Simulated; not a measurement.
# Simulated STM of Ag(310), part 2 of 3

Aim: Tersoff-Hamann images and vacuum spectra of Ag(310).

Plane-wave DFT, PBE-D3(BJ), built-in PAW (the session's first sound run).

So far, work function, upper face (eV): step 2 (relaxing the slab) 4.20.

### 3. Images and spectra

This step: plane-wave DFT, PBE-D3(BJ), built-in PAW; Tersoff-Hamann images.

In the Tersoff-Hamann model the current follows the density of the states between the Fermi level and the bias, at the tip's place. That density is a faint tail, so the mesh is dense, empty bands are added and converged tightly, and narrow windows give the spectrum.

input.yaml

```yaml
crystal:
  lattice:
    - [4.09, 0.0, 0.0]
    - [0.0, 6.46685782, 0.0]
    - [0.0, 0.0, 25.4069151596]
  atoms:
    - { symbol: Ag, position: [0.5, 0.9, 0.3345545867] }
    - { symbol: Ag, position: [0.0, 0.2, 0.3600077272] }
    - { symbol: Ag, position: [0.5, 0.5, 0.3854608677] }
    - { symbol: Ag, position: [0.0, 0.8, 0.4109140082] }
    - { symbol: Ag, position: [0.5, 0.1009895175, 0.4357177281] }
    - { symbol: Ag, position: [0.0, 0.4010891289, 0.4615919619] }
    - { symbol: Ag, position: [0.5, 0.7023968896, 0.4878749304] }
    - { symbol: Ag, position: [0.0, -0.0015118522, 0.5130824254] }
    - { symbol: Ag, position: [0.5, 0.2960738873, 0.5376329676] }
    - { symbol: Ag, position: [0.0, 0.5958437164, 0.5628844825] }
    - { symbol: Ag, position: [0.5, 0.9054682188, 0.591226238] }
    - { symbol: Ag, position: [0.0, 0.1993074931, 0.6162003593] }
    - { symbol: Ag, position: [0.5, 0.494431594, 0.6385127981] }
    - { symbol: Ag, position: [0.0, 0.7911964958, 0.6616540417] }
kpoints:
  mp_grid: { grid: [14, 10, 1] }
hamiltonian:
  xc: pbe
  dispersion: d3bj
scf:
  occupations: { method: fermi_dirac, width: 0.05 }
  convergence: { dr2_threshold: 1.0e-09 }
  n_extra_bands: 28
efield:
  axis: 3
  dipole_correction: true
  ramp_position: 0.97
  ramp_width: 0.06
output:
  band_densities:
    - { e_range: [-0.05, 0] }
    - { e_range: [-0.4, 0] }
    - { e_range: [-1.2, 0] }
    - { e_range: [0, 0.05] }
    - { e_range: [0, 0.4] }
    - { e_range: [0, 1.2] }
    - { e_range: [-2.0, -1.8] }
    - { e_range: [-1.8, -1.6] }
    - { e_range: [-1.6, -1.4] }
    - { e_range: [-1.4, -1.2] }
    - { e_range: [-1.2, -1.0] }
    - { e_range: [-1.0, -0.8] }
    - { e_range: [-0.8, -0.6] }
    - { e_range: [-0.6, -0.4] }
    - { e_range: [-0.4, -0.2] }
    - { e_range: [-0.2, 0.0] }
    - { e_range: [0.0, 0.2] }
    - { e_range: [0.2, 0.4] }
    - { e_range: [0.4, 0.6] }
    - { e_range: [0.6, 0.8] }
    - { e_range: [0.8, 1.0] }
    - { e_range: [1.0, 1.2] }
    - { e_range: [1.2, 1.4] }
    - { e_range: [1.4, 1.6] }
    - { e_range: [1.6, 1.8] }
    - { e_range: [1.8, 2.0] }
  band_residual_tolerance: 0.0001
  dos: { projected: true, e_range: [-5, 4] }
  write_potential: true
  write_density: true
  volumetric_format: npy
```

Started as:

```sh
> dft run input.yaml --threads 4 --pin off --max-ram 12288MiB --backend cpu --events-out ev --progress --plain --runs-dir out
```

Numbers of over 12 decimals in the logs are rounded to 6 here.

What it wrote:

```text
[...]
Crystal: 14 atoms, lattice volume = 671.999 Å³
Basis set: ecut = 420 eV, 13113 PW (Γ)
Bands: 161, of which v1, the nominal top of the filled ones, is band 133 counted from 1 (132 counted from 0)
Symmetry: 2 space group operations
[...]
k-points: 48 of 140 (time reversal used)
[...]
SCF iter   1: F=—  HF=-106270.733857 eV  |F-HF|=—  |Δ(HF+E_count)|=         —  Δρ=9.41e-4  dr2=3.37e-2  ethr=1.77e-3  p=-0.008 e·Å  D=-2.04e-3 V/Å  ΔV_dip=0.05 eV  dr2_dipole=1.25e-4  V_vac-E_F(+/−)=4.10/4.05 eV  ⟨swp⟩=6.4  Hψ=30502  notcnv=0  defer=565
[...]
SCF iter   9: F=-106270.746802 eV  HF=-106270.746802 eV  |F-HF|=1.35e-9  |Δ(HF+E_count)|=   1.21e-9  Δρ=3.41e-7  dr2=6.44e-10  ethr=1.00e-12  p=-0.006 e·Å  D=-1.66e-3 V/Å  ΔV_dip=0.04 eV  dr2_dipole=3.11e-12  V_vac-E_F(+/−)=4.20/4.16 eV  ⟨swp⟩=20.5  Hψ=36677  notcnv=0
SCF 1 converged in 9 iterations: F = -106270.746802 eV  dr2 = 6.44e-10
[...]
WARN: The output density's exchange-correlation potential varies sharply where the density is thin. Do not read a vacuum level from v_tot or v_xc, or from such a field of the output density. On a cell that repeats whose density bears no net charge and no dipole along the vacuum's axis use v_es (v_loc + v_h of the components); under efield.dipole_correction with no amplitude use v_es + v_field, which holds any externa [...]
SCF converged after 9 iterations
Free energy (F): -106270.746802 eV
[...]
Internal energy: -106270.714717 eV  (E = F + TS)
E sigma→0 (E₀):  -106270.730760 eV
Entropy (-TS):   -0.032085 eV (-2.292 meV/atom)
Fermi energy:    3.486707 eV
Dipole field:    D = -0.001654 V/Å  (p = -0.006143 e·Å, saw-weighted, corrected)
Work function:   Φ+ = 4.2024 eV   Φ− = 4.1604 eV
[...]
--- Band table (eV; the first three rows and the last of 48) ---
  k-point 0: bands = [... 129 lower, 1.7729, 1.7753, 2.4141, 3.0070, 3.0620, 4.3026, 4.7538, 4.9635, ... 24 higher]
  k-point 1: bands = [... 129 lower, 1.1500, 2.1823, 2.5105, 2.6662, 3.7728, 3.9366, 4.6052, 5.5519, ... 24 higher]
  k-point 2: bands = [... 129 lower, 0.9156, 1.6565, 2.6141, 3.3230, 3.4587, 4.5199, 4.7485, 5.3371, ... 24 higher]
  k-point 47: bands = [... 129 lower, 1.6062, 2.2629, 2.2817, 2.4818, 2.4955, 3.6069, 3.6194, 4.3580, ... 24 higher]
--- Band densities, each state counted as filled ---
  window                                       electrons  max residual (eV)  cut levels
  e_range: [-0.05, 0]                           0.200000             1.3e-6           0
  e_range: [-0.4, 0]                            1.814286             1.4e-6           0
  e_range: [-1.2, 0]                            4.600000             1.6e-6           0
  e_range: [0, 0.05]                            0.114286             5.7e-6           0
  e_range: [0, 0.4]                             1.614286             2.8e-5           0
  e_range: [0, 1.2]                             5.028571             5.0e-5           0
  e_range: [-2, -1.8]                           0.871429             1.5e-6           0
  e_range: [-1.8, -1.6]                         0.528571             1.5e-6           0
  e_range: [-1.6, -1.4]                         0.742857             1.5e-6           0
  e_range: [-1.4, -1.2]                         0.571429             1.5e-6           0
  e_range: [-1.2, -1]                           0.742857             1.5e-6           0
  e_range: [-1, -0.8]                           0.842857             1.6e-6           0
  e_range: [-0.8, -0.6]                         0.657143             1.3e-6           0
  e_range: [-0.6, -0.4]                         0.542857             1.4e-6           0
  e_range: [-0.4, -0.2]                         1.114286             1.4e-6           0
  e_range: [-0.2, 0]                            0.700000             1.3e-6           0
  e_range: [0, 0.2]                             0.800000             2.5e-5           0
  e_range: [0.2, 0.4]                           0.814286             2.8e-5           0
  e_range: [0.4, 0.6]                           0.771429             2.4e-5           0
  e_range: [0.6, 0.8]                           0.657143             5.0e-5           0
  e_range: [0.8, 1]                             0.900000             4.0e-5           0
  e_range: [1, 1.2]                             1.085714             4.8e-5           0
  e_range: [1.2, 1.4]                           0.928571             4.2e-5           0
  e_range: [1.4, 1.6]                           0.871429             3.2e-5           0
  e_range: [1.6, 1.8]                           0.900000             3.3e-5           0
  e_range: [1.8, 2]                             0.900000             3.0e-5           0
```

It took 8 min on 4 threads of Arm Neoverse N1, shared host; peak memory 5.9 GiB.

In the SCF lines HF is the Harris–Foulkes energy and dr2 the Hartree energy of the density residual, in eV; the loop may stop once dr2 is under the threshold and the program's other checks hold. Hψ counts applications of the Hamiltonian.

This step gave:

- energy at zero smearing: -106270.7308 eV
- work function, upper face: 4.202 eV
- work function, lower face: 4.160 eV
- dipole along the normal: -0.006143 e·Å
- decay constant at -0.05 V: 1.115 Å⁻¹
- decay constant at -0.4 V: 1.113 Å⁻¹
- decay constant at -1.2 V: 1.131 Å⁻¹
- decay constant at +0.05 V: 1.083 Å⁻¹
- decay constant at +0.4 V: 1.110 Å⁻¹
- decay constant at +1.2 V: 0.9815 Å⁻¹
- step between the vacuum levels: 0.04203 eV

Tip height over the top atom over a1 and a2. Constant current at the density 1.778e-04 e/Å^3, sample bias +0.4 V.

Ten even steps from '0' (1.96 Å) to '9' (2.89 Å):
```
888777776665555455556667777788
988888877766665556666777888888
999998888777666666677788889999
999999988877776667777888999999
999999988877777677777888999999
999999988877776667777888999999
999998888777666666677788889999
888888777766666666666777788888
777777766665555555556666777777
666666655555544444555555666666
555555544444444444444444555555
444444333333333333333333344444
333322222222222222222222222333
222222211111111111111111222222
111111111111111111111111111111
111111100000000000000000111111
111111100000000000000000111111
221111110000000000000001111112
222222211110000000001111222222
433333322211111111111222333333
555544443332222222223334444555
666665555444333333344455556666
777777666555444444455566677777
```
Columns: a1 from 0 to 0.967; rows upwards: a2 from 0 to 0.978.

Tip height over the top atom over a1 and a2. Constant current at the density 6.980e-06 e/Å^3, sample bias +0.4 V.

Ten even steps from '0' (3.61 Å) to '9' (4.26 Å):
```
888887777776666666667777778888
999888888777777777777788888899
999999988888777777788888999999
999999998888888888888889999999
999999999888888888888899999999
999999998888887778888889999999
999999888887777777778888899999
888888887777776667777778888888
777777777666666666666677777777
666666666555555555555566666666
555555554444444444444445555555
444444433333333333333333444444
333333222222222222222222233333
222222111111111111111111122222
111111110000000000000001111111
111111000000000000000000011111
111111100000000000000000111111
222211111110000000001111111222
333332222221111111112222223333
444444333333222222233333344444
555555544444433333444444555555
666666665555555555555556666666
777777776666666666666667777777
```
Columns: a1 from 0 to 0.967; rows upwards: a2 from 0 to 0.978.

Tip height over the top atom over a1 and a2. Constant current at the density 1.057e-06 e/Å^3, sample bias -0.05 V.

Ten even steps from '_' (3.68 Å) to '@' (4.20 Å):
```
++++++++++++==============----------==============++++++++++
**************++++++++++++++++++++++++++++++++++************
################******************************##############
%%%%%%%%%%%%%%%%##############################%%%%%%%%%%%%%%
@@@@@@@@@@%%%%%%%%%%%%%%%%##########%%%%%%%%%%%%%%%%@@@@@@@@
@@@@@@@@@@@@@@@@@@%%%%%%%%%%%%%%%%%%%%%%%%%%@@@@@@@@@@@@@@@@
@@@@@@@@@@@@@@@@@@@@@@%%%%%%%%%%%%%%%%%%@@@@@@@@@@@@@@@@@@@@
@@@@@@@@@@@@@@@@@@@@@@@@%%%%%%%%%%%%%%@@@@@@@@@@@@@@@@@@@@@@
@@@@@@@@@@@@@@@@@@@@%%%%%%%%%%%%%%%%%%%%%%@@@@@@@@@@@@@@@@@@
@@@@@@@@@@%%%%%%%%%%%%%%%%%%%%%%%%%%%%%%%%%%%%%%%%%%@@@@@@@@
%%%%%%%%%%%%%%%%%%%%######################%%%%%%%%%%%%%%%%%%
############################################################
************************************************************
++++++++++++++++++++======================++++++++++++++++++
========----------------------------------------------======
::::::::::::::::::::::::::::::::::::::::::::::::::::::::::::
............................................................
............______________________________________..........
........______________________________________________......
..............__________________________________............
::::::::::................__________................::::::::
------------::::::::::::::::......::::::::::::::::----------
================------------------------------==============
```
Columns: a1 from 0 to 0.967; rows upwards: a2 from 0 to 0.978.

Tip height over the top atom over a1 and a2. Constant current at the density 4.811e-04 e/Å^3, sample bias -1.2 V.

Ten even steps from '0' (1.98 Å) to '9' (2.85 Å):
```
777766655544433333444555666777
888877776665554445556667777888
999888877766665556666777888899
999999888777666666677788899999
999999988877777777777888999999
999999988887777777778888999999
999999988887777777778888999999
999988888777777777777788888999
888888777777766666777777788888
777777776666666666666667777777
666666666666665556666666666666
555555555555555555555555555555
333444444444444444444444444433
222223333333333333333333332222
111122222222223332222222222111
111111111111222222211111111111
000000001111111111111110000000
000000000000000000000000000000
111111000000000000000000011111
222221111100000000000111112222
333333222211100000111222233333
555544443322221112222334444555
666665555443333333334455556666
```
Columns: a1 from 0 to 0.967; rows upwards: a2 from 0 to 0.978.

Density over a1 and a2. Constant height 4 Å over the top atom, sample bias -0.05 V.

Ten even steps from '0' (0.56 × 1e-6 e/Å³) to '9' (1.70 × 1e-6 e/Å³):
```
333333332222222222222223333333
444444444333333333333344444444
666655555544444444444555555666
777777666665555555556666677777
888888777776666666667777788888
999999888877777777777888899999
999999988888777777788888999999
999999998888887778888889999999
999998888888777777788888889999
888888877777777777777777888888
777777766666666666666666777777
666555555555555555555555555566
444444444444444444444444444444
333333333333333333333333333333
222222222222222222222222222222
111111111111111111111111111111
000000000000000000000000000000
000000000000000000000000000000
000000000000000000000000000000
000000000000000000000000000000
111111000000000000000000011111
111111111111111111111111111111
322222222222111111122222222222
```
Columns: a1 from 0 to 0.967; rows upwards: a2 from 0 to 0.978.

Local density of states 4 A over the top atom against energy, zero at the Fermi level; values in e/(Å³ eV):

```csv
energy (eV),mean over the cell,over Ag (atom 14)
-1.90,3.5e-6,6.7e-6
-1.70,2.0e-6,3.8e-6
-1.50,3.5e-6,6.3e-6
-1.30,3.7e-6,7.3e-6
-1.10,6.5e-6,1.3e-5
-0.90,1.6e-5,2.7e-5
-0.70,9.9e-6,1.5e-5
-0.50,1.1e-5,1.7e-5
-0.30,2.5e-5,4.1e-5
-0.10,2.0e-5,3.7e-5
-0.03,2.1e-5,3.1e-5
0.03,2.4e-5,4.2e-5
0.10,1.7e-5,3.2e-5
0.30,1.8e-5,3.2e-5
0.50,2.5e-5,4.7e-5
0.70,2.3e-5,3.4e-5
0.90,4.7e-5,7.1e-5
1.10,1.1e-4,1.6e-4
1.30,1.1e-4,1.6e-4
1.50,1.4e-4,1.8e-4
1.70,1.4e-4,2.1e-4
1.90,1.2e-4,2.0e-4
```

States from -1.2 to 0 eV. Planar mean of the window's density against height over the top atom:

```csv
height over the top atom (Å),planar mean of the window's density (e/Å³)
1.50,0.00355
1.75,0.00222
2.00,0.00135
2.25,8.1e-4
2.50,4.8e-4
2.75,2.8e-4
3.00,1.6e-4
3.25,9.5e-5
3.50,5.5e-5
3.75,3.1e-5
4.00,1.8e-5
4.25,1.0e-5
4.50,5.7e-6
4.75,3.2e-6
5.00,1.8e-6
5.25,1.0e-6
5.50,5.6e-7
5.75,3.1e-7
6.00,1.8e-7
6.25,9.8e-8
6.50,5.5e-8
6.75,3.0e-8
7.00,1.7e-8
```

Projected DOS per atom over height of the atomic layer and energy from the Fermi level. Layers: Ag Ag Ag Ag Ag Ag Ag Ag Ag Ag Ag Ag Ag Ag from below.

Ten even steps from '0' (0.06 states/eV) to '9' (5.48 states/eV), each cell a mean:
```
00000000000000
00000000000000
00000000000000
00000000000000
00000000000000
00000000000000
00000000000000
00000000000000
00000000000000
00000000000000
00000000000000
00000000000000
00000000000000
00000000000000
00000000000000
00000000000000
22222222222222
98766655666788
97654455445679
86744444444767
76655566545656
45565555556555
```
Columns: height of the atomic layer (Å) from 8.5 to 16.8 (not evenly spaced); rows upwards: energy from the Fermi level (eV) from -4.97 to 3.92.

Band density in the cb plane at fractional x = 0.000, with atoms of Ag within 0.2 Å of it.

Ten steps, logarithmic in the rise over the least value, from '0' (0.00 × 1e-3 Å⁻³) to '9' (4.86 × 1e-3 Å⁻³), each cell a mean:
```
01234566666565555558984565555445544321000000
01234556666677555555775665443565554321000000
01223455666799755555666665434797665421000000
01123445566699865445666665435898676431100000
00122344566578765445666666544687776432100000
00112334556666664334677886544567765431100000
00012234456666554445677998555666665421000000
00011234455555445555567987555666654321000000
00012334555554478765555766555666544321000000
00112345555554589975554555556665543211000000
00123456665545689976554444556665543210000000
01124567766444567766544344666665532210000000
01234577787434455665543345688565432110000000
01234676798633445555444444798566432110000000
01235676687644445555544555687666432110000000
01235667766544455558865566667765432210000000
01234567766555555458985566666665543210000000
```
Columns run along c (16.0 Å, from fractional 0.23 to 0.86 of the cell), rows up along b (6.5 Å). Atoms in or near the plane, at fractional coordinates: Ag at (0.36, 0.20), Ag at (0.41, 0.80), Ag at (0.46, 0.40), Ag at (0.51, 0.00), Ag at (0.56, 0.60), Ag at (0.62, 0.20), Ag at (0.66, 0.79).

Band density in the cb plane at fractional x = 0.000, with atoms of Ag within 0.2 Å of it.

Values in units of 1e-2 Å⁻³, 9 rows by 16 columns, each cell a mean:
```
0.0 0.2 0.4 0.5 0.7 0.6 0.6 2.0 0.6 0.4 0.5 0.8 0.5 0.1 0.0 0.0
0.0 0.2 0.4 0.4 2.6 1.3 0.5 0.5 0.6 0.4 1.0 2.2 0.8 0.1 0.0 0.0
0.0 0.1 0.3 0.4 1.1 0.9 0.5 0.6 0.9 0.6 0.6 1.2 0.6 0.1 0.0 0.0
0.0 0.1 0.2 0.4 0.5 0.6 0.5 0.7 3.5 1.3 0.4 0.6 0.3 0.1 0.0 0.0
0.0 0.1 0.3 0.5 0.5 0.9 1.3 0.6 1.0 0.6 0.5 0.4 0.2 0.0 0.0 0.0
0.0 0.1 0.5 0.7 0.6 1.6 2.4 0.6 0.5 0.6 0.7 0.5 0.1 0.0 0.0 0.0
0.0 0.2 0.8 1.7 0.5 0.5 0.6 0.5 0.4 1.0 1.4 0.6 0.1 0.0 0.0 0.0
0.0 0.2 0.6 2.1 0.4 0.4 0.5 0.6 0.5 1.2 1.6 0.6 0.2 0.0 0.0 0.0
0.0 0.2 0.5 0.5 0.4 0.5 0.6 2.6 0.7 0.4 0.6 0.7 0.3 0.0 0.0 0.0
```
Columns run along c (16.0 Å, from fractional 0.23 to 0.86 of the cell), rows up along b (6.5 Å). Atoms in or near the plane, at fractional coordinates: Ag at (0.36, 0.20), Ag at (0.41, 0.80), Ag at (0.46, 0.40), Ag at (0.51, 0.00), Ag at (0.56, 0.60), Ag at (0.62, 0.20), Ag at (0.66, 0.79).

Band density in the cb plane at fractional x = 0.000, with atoms of Ag within 0.2 Å of it.

Ten steps, logarithmic in the rise over the least value, from '0' (0.00 Å⁻³) to '9' (0.13 Å⁻³), each cell a mean:
```
01123445554455555558985554445555554321000000
01123444545566555556665544444555665321000000
00123344445689755555555544445787665421000000
00122334444699855555555554445798665421000000
00112233444577665555555655445677665421000000
00011233344555555555556887544555654321000000
00011223344555555555568998544555554321000000
00011223444455555555567997544555443210000000
00011233445555568765556665445554432210000000
00012234555555579975555555555554432110000000
00012345555555689965555555555554322100000000
00113456665455567755554445565554322100000000
00123466688544555555554445787555421100000000
00123466799644455555554444798555422100000000
00123455687544445555555544687655432100000000
01123455555444445557865554555555432110000000
01123455554444455568985555555555543210000000
```
Columns run along c (16.0 Å, from fractional 0.23 to 0.86 of the cell), rows up along b (6.5 Å). Atoms in or near the plane, at fractional coordinates: Ag at (0.36, 0.20), Ag at (0.41, 0.80), Ag at (0.46, 0.40), Ag at (0.51, 0.00), Ag at (0.56, 0.60), Ag at (0.62, 0.20), Ag at (0.66, 0.79).

By hand: a state at energy E under a flat barrier decays with κ = 0.512 √(barrier in eV) Å⁻¹. For the window at +0.05 V the mean barrier is 4.20 − (+0.03) = 4.18 eV, so κ = 1.05 Å⁻¹ for states at the zone centre; the fit gives 1.08 Å⁻¹. It is larger, as for states with momentum along the surface, which decay faster.

Over the biases and setpoints the corrugation runs from 0.52 to 1.1 Å.

(Part 2 of 3 ends here.)

[Logs are printed without paths, hosts, clocks, repeated set-up lines and the standing remarks that a program may print on its own settings, such as how far it seeks lower states.]

[Hosts, paths, dates, database ids (printed as entryN), source tags and the programs' standing remarks are cut or masked in the printed files.]
